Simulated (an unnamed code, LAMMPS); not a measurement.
# Ionic liquid Pyr13+ triflate with water at 450 K (143 atoms): cheaper and dearer calculations compared, part 2 of 2

Aim: see how far forces, energy, pressure and gap of ionic liquid Pyr13+ triflate with water at 450 K (143 atoms) move when the settings change, and what each change costs. A setting counts as converged where the r.m.s. difference of forces stays under 1 % of the r.m.s. force.

unnamed code; Kohn-Sham DFT, PBE+D3(BJ), PAW (set soft_2), plane waves.

The cell: 36 C, 4 N, 74 H, 13 O, 4 S and 12 F. The network of contacts between molecules at the start is that of the classical potential that made the cell. The density was typed from a rule of thumb and may lie off the real one at this temperature. Only the Γ point is sampled, in a cell whose shortest periodic width is 11 Å.

So far. Step 10 (Cutoff 200 eV): Forces differ from the reference by 545 meV/Å r.m.s., 47 % of their size, far over a tolerance of 1 %; the energy by +2167 meV/atom, the pressure by +2.1 GPa and the gap by -0.14 eV. The setting is coarser than the default on purpose. Step 11 (Support functions high): Forces differ from the reference by 5.9 meV/Å r.m.s., 0.51 % of their size, within a tolerance of 1 %; the energy by -4.5 meV/atom and the pressure by -0.033 GPa.

## (13) What the reference run shows

With the settings judged, the reference run is read for its physics.

Neighbours are counted within 1.34 Å (H-C), 1.21 Å (H-O), 1.85 Å (C-C), 1.62 Å (C-F), 1.79 Å (C-N), 2.21 Å (C-S), 1.93 Å (O-S).

Length of the force by element and coordination:

| element | coordination | atoms | mean length of the force (eV/Å) | spread | least | most |
| --- | --- | --- | --- | --- | --- | --- |
| C | all | 36 | 2.31 | 1.05 | 0.613 | 4.95 |
| F | all | 12 | 1.01 | 0.473 | 0.368 | 2.02 |
| H | all | 74 | 1.34 | 0.875 | 0.248 | 4.17 |
| N | all | 4 | 3.01 | 0.916 | 2.02 | 4.43 |
| O | all | 13 | 1.61 | 0.837 | 0.234 | 3.75 |
| O | 1 | 12 | 1.73 | 0.766 | 0.575 | 3.75 |
| O | 2 | 1 | 0.234 | 0 | 0.234 | 0.234 |
| S | all | 4 | 3.15 | 1.61 | 1.54 | 5.72 |

Löwdin charges by element and coordination (they lack the spilled electrons, 0.043 e an atom on average):

```
element  coordination  atoms  mean charge (e)  spread   least    most
      C           all     36           -0.176   0.298  -0.502   0.643
      F           all     12           -0.228  0.0256  -0.268  -0.182
      H           all     74            0.212  0.0351   0.159   0.386
      N           all      4            0.122  0.0132   0.108   0.140
      O           all     13           -0.789  0.0132  -0.804  -0.751
      O             1     12           -0.792  0.0078  -0.804  -0.776
      O             2      1           -0.751       0  -0.751  -0.751
      S           all      4             2.32  0.0159    2.30    2.34
```

States in the cell by windows of 1 eV, zero at the Fermi level; the larger projections on atomic orbitals stand beside the total:

```csv
from (eV),to (eV),total,C p,H s,O p,F p,C s
-18,-16,0.0,0.0,0.0,0.0,0.0,0.0
-16,-15,6.3,0.9,1.1,0.0,0.0,3.6
-15,-14,8.3,1.0,1.7,0.0,0.0,4.7
-14,-13,10.6,1.1,2.0,0.0,0.3,5.3
-13,-12,13.4,1.2,2.0,0.1,1.9,4.7
-12,-11,9.4,1.3,2.0,0.0,0.6,3.9
-11,-10,7.5,2.0,1.0,0.2,1.6,1.1
-10,-9,22.1,6.1,3.4,0.3,5.2,3.7
-9,-8,21.2,6.0,3.1,0.1,7.5,2.4
-8,-7,22.6,8.7,3.6,2.8,1.3,1.0
-7,-6,22.8,10.4,4.6,1.6,3.1,0.6
-6,-5,49.8,12.0,5.5,8.6,16.8,0.3
-5,-4,51.0,17.8,7.6,3.8,17.5,0.2
-4,-3,42.2,23.8,9.1,0.6,6.2,0.2
-3,-2,40.5,14.1,8.9,15.3,0.3,0.2
-2,-1,26.1,3.1,1.6,18.2,1.5,0.6
-1,0,9.8,0.2,0.0,9.2,0.1,0.1
0,1,2.5,0.0,0.0,2.5,0.0,0.0
1,4,0.0,0.0,0.0,0.0,0.0,0.0
4,5,2.0,0.2,0.7,0.0,0.0,0.4
```

With fixed occupations the program's Fermi level is the highest filled level; weight inside the gap is the broadening of levels at its edges.

Between -26 and -18 eV lie 49 more states.

Not all projections were asked for or kept, so they needn't add up to the total.

The levels nearest the highest filled one (over half full), pooled over k-points and spins:

```
level less the highest filled one (eV)  occupation
                                 -1.02           2
                                -0.642           2
                                -0.335           2
                                -0.208           2
                               -0.0169           2
                                     0           2
                                  4.69           0
                                  5.15           0
                                  5.22           0
                                  5.26           0
                                  5.38           0
                                  5.43           0
```

Valence density in the ac plane at fractional y = 0.423, with atoms of N and C and H and S and O and F within 0.2 Å of it. It is the smooth field of the valence electrons, not physical close to the nuclei.

Ten steps, logarithmic in the rise over the least value, from '_' (0.00 × 1e0 e/Å³) to '@' (7.99 × 1e0 e/Å³), each cell a mean:
```
::------......::==####**--..__________________________________..
........________::----::..____________..__________......________
________________________________..::====--..__..::==++++--..____
__________....________________..::++%%%%**==..::==%%@@@@++::____
______..::::::..____........__..--**@@@@##++::::++%%@@@@++::____
__..::==++==--::....--====::....::++######++====++**##**--..____
__..--++**++==------==++++--..__..::==++++++++********++--..____
__..--==++++==++++++++++==::..__..::==++++++++++******++--..____
____..::::--++**##**++==--::..__..::==******==------==--::..____
______....--++****++==--::..______::==++++++--......::::..______
______..--==++++++--::....________..::--==--::..________________
____..::==******++--::::..__________..........__________________
______::--++****++==++++==..________________..::::..____________
________..::--====++****++::____..::::::....::----::::::..______
____________..::--======--..__..::++**==::..::==========--..____
______________..::::::....____..--**##++==--==++++++====--::____
________________......________::==**##******####++==----::..____
..::::::..______....::..____..::++********##%%##**--::..________
::------::..__..::==++++--....::==++++====**####++--::..______..
::==++====::::::==**%%##==..__....::::::::==******++++--..____..
--==++++++====--==******--..__________..::++**********==::____..
--==++==++++++++++++==--..____________..::==++++++==--::..____..
--==++++++====++++****++::..____________..::----::....________..
--======--::::--++%%@@##==..________________....______________..
```
Columns run along a (11.4 Å), rows up along c (11.4 Å). Atoms in or near the plane, at fractional coordinates: N at (0.70, 0.26), C at (0.58, 0.29), C at (0.73, 0.14), H at (0.56, 0.37), H at (0.82, 0.15), H at (0.36, 0.43), S at (0.65, 0.70), O at (0.59, 0.81), C at (0.80, 0.71), F at (0.83, 0.83).

Electrostatic potential energy in the ac plane at fractional y = 0.423, with atoms of N and C and H and S and O and F within 0.2 Å of it. With pseudopotentials it is smooth inside the atoms' cores, unlike the true potential.

Values in eV, 13 rows by 16 columns, each cell a mean:
```
  6   5   5   4  -3  -7   5   6   6   6   6   6   6   6   6   7
  7   6   5   5   5   5   6   6   5  -7   3   6  -2 -16   3   7
  6   4   2   3   4   2   1   6  -2 -39 -17   1 -17 -35  -1   6
  5  -4 -14  -2  -1  -6  -5   5   4 -21 -36 -22 -36 -30   1   5
  5   3  -1 -15 -23  -9   1   5   4 -12 -29 -13 -11  -8   3   5
  5   4  -3 -16  -8   1   4   5   6   3   1   4   4   5   5   5
  5   4 -12 -35  -7  -3   2   5   5   6   6   4   4   5   5   5
  5   5   3   0  -4 -17  -4   4  -2  -7   3   1   0   1   2   5
  6   6   6   4   3   4   4   4 -12 -30  -6 -11 -10  -5  -1   5
  6   6   6   5   4   4   4   3 -15 -35 -25 -42  -8   3   5   6
  1 -10  -5   2  -7 -22   3   4   2   1  -5 -32 -17 -10   4   6
-12 -37 -31  -8 -18  -6   4   5   5   4  -2 -28 -17  -8   4   4
 -1 -16 -10  -4 -24 -23   4   6   5   5   4   3   4   5   6   6
```
Columns run along a (11.4 Å; values clipped at the 3rd and 97th percentile), rows up along c (11.4 Å). Atoms in or near the plane, at fractional coordinates: N at (0.70, 0.26), C at (0.58, 0.29), C at (0.73, 0.14), H at (0.56, 0.37), H at (0.82, 0.15), H at (0.36, 0.43), S at (0.65, 0.70), O at (0.59, 0.81), C at (0.80, 0.71), F at (0.83, 0.83).

Mean Löwdin charges: C -0.18, F -0.23, H +0.21, N +0.12, O -0.79, S +2.32 e (they miss 1.4 % of the electrons, so they add up to more than the cell's charge).

## (14) Distances and neighbours

Bonds and neighbours are counted at the geometry of the runs.

Density 1.27 g/cm³, 10.33 Å³ an atom.

g(r), total and by pair (bins of 0.2 Å):

```csv
r (Å),total,H-H,H-C,H-O,H-F,H-N,H-S
0.90,0.12,0.00,0.23,0.65,0.00,0.00,0.00
1.10,3.54,0.00,13.37,0.58,0.00,0.00,0.00
1.30,0.32,0.00,0.00,0.00,0.00,0.00,0.00
1.50,1.35,0.18,0.00,0.00,0.00,0.00,0.00
1.70,0.63,2.28,0.00,0.00,0.00,0.00,0.00
1.90,0.49,1.06,0.17,0.37,0.00,2.57,0.00
2.10,1.39,0.59,3.00,0.00,0.15,11.57,0.00
2.30,1.20,1.94,1.04,0.00,0.48,1.97,0.00
2.50,1.21,1.45,0.88,0.75,1.04,0.60,0.00
2.70,1.21,1.35,1.77,1.61,0.45,1.07,0.26
2.90,0.96,1.20,1.11,1.16,0.54,1.68,0.70
3.10,0.88,0.92,0.92,1.32,1.23,1.23,0.60
3.30,0.95,0.86,1.23,1.47,0.73,0.91,1.29
3.50,0.84,0.89,0.87,0.84,1.29,0.00,0.67
3.70,0.86,1.15,0.74,0.54,0.93,0.00,0.87
3.90,0.85,0.83,0.80,0.52,1.03,0.25,1.83
4.10,0.93,1.00,0.87,1.05,0.89,0.83,1.32
4.30,1.00,0.92,0.96,1.29,1.32,0.65,1.60
4.50,0.86,0.67,0.82,1.24,0.95,0.99,1.67
4.70,1.04,1.15,0.91,1.32,0.96,1.09,1.08
4.90,1.04,0.95,0.96,1.57,1.19,0.58,0.83
5.10,1.00,0.90,0.80,0.96,1.50,0.61,1.54
5.30,0.93,0.92,0.85,1.09,1.21,0.64,1.34
5.50,0.92,0.80,0.72,1.29,1.07,0.86,1.33
```

Bonds by pair of elements; cutoffs follow the first minimum of g(r), held within bounds set by covalent radii, and pairs that aren't listed don't count as bonded:

```
pair A-B  cutoff (Å)  bonds  mean length (Å)  spread (Å)  shortest (Å)  B about A  A about B
     H-C        1.34     72             1.08       0.039             1      0.973          2
     H-O        1.21      2                1           0             1      0.027      0.154
     C-C        1.85     20              1.5        0.04          1.43       1.11       1.11
     C-F        1.62     12             1.36       0.035          1.29      0.333          1
     C-N        1.79     16             1.51       0.045          1.40      0.444          4
     C-S        2.21      4             1.83       0.073          1.72      0.111          1
     O-S        1.93     12             1.45       0.023          1.41      0.923          3
```

How many atoms have how many bonded neighbours:

| element | mean | 1 | 2 | 4 |
| --- | --- | --- | --- | --- |
| C | 4 | 0 | 0 | 36 |
| F | 1 | 12 | 0 | 0 |
| H | 1 | 74 | 0 | 0 |
| N | 4 | 0 | 0 | 4 |
| O | 1.08 | 12 | 1 | 0 |
| S | 4 | 0 | 0 | 4 |

Rings of the network by King's shortest-path rule, up to 12 atoms, one path for each pair of neighbours; H, halogens, alkali and alkaline-earth atoms are left out, and the last column divides by all other atoms, bonded or not:

```csv
ring size (atoms),rings,per network atom
5,4,0.07
```

With the cutoffs above, all C atoms have 4, all F atoms have 1, all H atoms have 1 and all N atoms have 4 bonded neighbours. All rings counted have 5 atoms.

The surroundings of S110, which bears the longest force, nearest first, numbered as they follow in the input and with coordinates relative to it.

```
atom      x      y      z  distance (Å)  bonds  Löwdin charge (e)     Fx     Fy  Fz (eV/Å)
S110   0.00   0.00   0.00          0.00      4               2.30  -5.40   1.53       1.10
O109  -0.31  -0.91  -1.08          1.44      1              -0.80  -0.10  -2.05      -0.90
O111  -0.28   1.35  -0.46          1.45      1              -0.79   0.37   1.17       0.29
O112  -0.64  -0.33   1.32          1.50      1              -0.79   1.28   0.13      -1.43
C113   1.71  -0.06   0.20          1.72      4               0.62   3.76  -1.92       0.17
F114   2.19  -1.15  -0.54          2.53      1              -0.26   0.11   0.77       0.30
F115   2.03  -0.36   1.49          2.54      1              -0.21   0.35   0.97      -0.48
F116   2.40   1.02  -0.27          2.62      1              -0.21  -0.39  -0.56       0.78
 H20  -0.18  -2.66   0.92          2.82      1               0.24  -0.27   3.28      -2.56
 H11   0.63   2.28   1.77          2.95      1               0.20   0.26   0.87       0.41
```

The column of bonds counts only the pairs H-C within 1.34 Å, H-O within 1.21 Å, C-C within 1.85 Å, C-F within 1.62 Å, C-N within 1.79 Å, C-S within 2.21 Å, O-S within 1.93 Å; other neighbours, such as metal atoms beside each other in a compound, aren't counted, and periodic images can show an atom twice.

## (15) Summary of results

```json
{
 "free energy per atom": "-226.7869 eV/atom",
 "pressure": "3.67 GPa",
 "r.m.s. force component": "1.152 eV/Å",
 "gap (highest filled to lowest empty level)": "4.686 eV",
 "wall time of the 9 DFT runs": "3.7 min"
}
```

What this shows: Tightening the reference moves its forces by 0.39 % with a cutoff of 500 eV, within the tolerance. No finished run tests a denser k-mesh on its own, so convergence there is open. Of the other numerical variants, support functions high (0.51 %) stays within 1 % of the reference; cutoff 200 eV (47 %) lies over 1 %. Among the changes of functional, dispersion, potentials or spin set against this reference that can be judged, functional LDA (no dispersion) moves the forces most, by 305 meV/Å r.m.s. (27 %). Left aside here: spin polarised (0.017 meV/Å). At 143 atoms the run with support functions high takes roughly 37 times the time of plane waves (whose run also made extra analyses, so the like-for-like ratio is larger), in 19 SCF cycles against 10. In energy the support functions at preset levels lie below plane waves at 420 eV. Their grid holds more waves than that cutoff, so part of the difference is likely the reference's own basis error.

Between filled and empty levels lie 4.69 eV (at Γ alone); a semilocal functional tends to put such gaps too low. In a disordered cell it changes from sample to sample and from frame to frame. With the cutoffs above, all C atoms have 4, all F atoms have 1, all H atoms have 1 and all N atoms have 4 bonded neighbours.

**Limits.** In the spin-polarised runs the search for a state of lower energy was switched off. The force components of 1.2 eV/Å r.m.s. reflect the temperature of the frame as well as the gap between the generating potential and DFT, above all in bond lengths inside molecules. The pressure of 3.7 GPa is that of one thermal frame, in which the classical model's bond lengths enter as well as the volume, without the kinetic term and with the strain of bonds inside molecules.

Measured cost of this study's runs, whether or not they are used above (H74C36S4N4O13F12, 143 atoms), on shared hosts:

| program | run | level | k-mesh | cutoff | hardware | wall time |
| --- | --- | --- | --- | --- | --- | --- |
| unnamed code | SCF and DOS | PBE+D3(BJ) | 1×1×1 | 420 eV | 8 threads of AMD EPYC 9R45 (Zen 5) | 4.3 s |
| unnamed code | SCF and DOS | PBE+D3(BJ), spin-polarised | 1×1×1 | 420 eV | 8 threads of AMD EPYC 9R45 (Zen 5) | 4.8 s |
| unnamed code | SCF and DOS | PBE+D3(BJ) | 1×1×1 | 1500 eV | 8 threads of AMD EPYC 9R45 (Zen 5) | 37 s |
| unnamed code | SCF and DOS | PBEsol+D3(BJ) | 1×1×1 | 420 eV | 8 threads of AMD EPYC 9R45 (Zen 5) | 3.9 s |
| unnamed code | SCF and DOS | RPBE+D3(BJ) | 1×1×1 | 420 eV | 8 threads of AMD EPYC 9R45 (Zen 5) | 4 s |
| unnamed code | SCF and DOS | LDA | 1×1×1 | 420 eV | 8 threads of AMD EPYC 9R45 (Zen 5) | 4 s |
| unnamed code | SCF and DOS | PBE+D3(BJ) | 1×1×1 | 500 eV | 8 threads of AMD EPYC 9R45 (Zen 5) | 4.8 s |
| unnamed code | SCF and DOS (altered settings) | PBE+D3(BJ) | 1×1×1 | 200 eV | 8 threads of AMD EPYC 9R45 (Zen 5) | 1.9 s |
| unnamed code | SCF and DOS | PBE+D3(BJ), high-accuracy support functions | 1×1×1 | 795 eV | 8 threads of AMD EPYC 9R45 (Zen 5) | 2.7 min |

[Logs are printed without paths, hosts, clocks, repeated set-up lines and the standing remarks that a program may print on its own settings, such as how far it seeks lower states.]

[Hosts, paths, dates, database ids (printed as entryN), source tags and the programs' standing remarks are cut or masked in the printed files.]
